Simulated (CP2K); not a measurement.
Consider thionyl fluoride at its PBE geometry (Å).

```xyz
4

O     1.3739   -0.0976   -0.2604
S     0.1635    0.0038    0.5031
F    -0.6779    1.2106   -0.1681
F    -0.8595   -1.1168   -0.0746
```

Method: CP2K XAS_TDP, all-electron GAPW, PBEh(45%), aug-cc-pVTZ, TDA, GW2X-corrected core level, ZORA, spin–orbit coupling.

Question: Predict the bright core excitations at the S L₂,₃ edge.

Leading lines: S2 169.66 eV. The leading line of an atom is its first one with 35 % of the strongest within 2.5 eV of its lowest line over the strength cut. Core ionisation energies at this level: S2 176.05/176.09/177.12 eV; the 2p½ level lies 1.04 eV above the 2p3/2 pair.

The first six lines of each atom computed with a strength over 0.0003:

```
                    atom  energy (eV)  states  strength, one atom  above the computed threshold
S2 (bonded to 2 F and O)       168.28       1              0.0012                              
                               168.62       1              0.0012                              
                               169.34       2              0.0005                              
                               169.43       1              0.0015                              
                               169.46       1              0.0014                              
                               169.66       1              0.0042
```

Lines are vertical, at one geometry, with no vibrational structure. GW2X ionisation energies and lines can be off by 1 to 2 eV either way, and a good line position may hide errors that cancel. Rydberg lines, and the discretised continuum above threshold, depend on the basis and the box.

Run time: 33 s on 2 threads of Arm Neoverse V1, shared host (CP2K, core-level spectrum, PBEh(45%), all-electron, F2OS, 4 atoms, basis aug-cc-pVTZ).

[Banner, clock and machine lines of the logs are left out without a mark of their own.]

[Logs are printed without paths, hosts, clocks, repeated set-up lines and the standing remarks that a program may print on its own settings, such as how far it seeks lower states.]

[Hosts, paths, dates, database ids (printed as entryN), source tags and the programs' standing remarks are cut or masked in the printed files.]
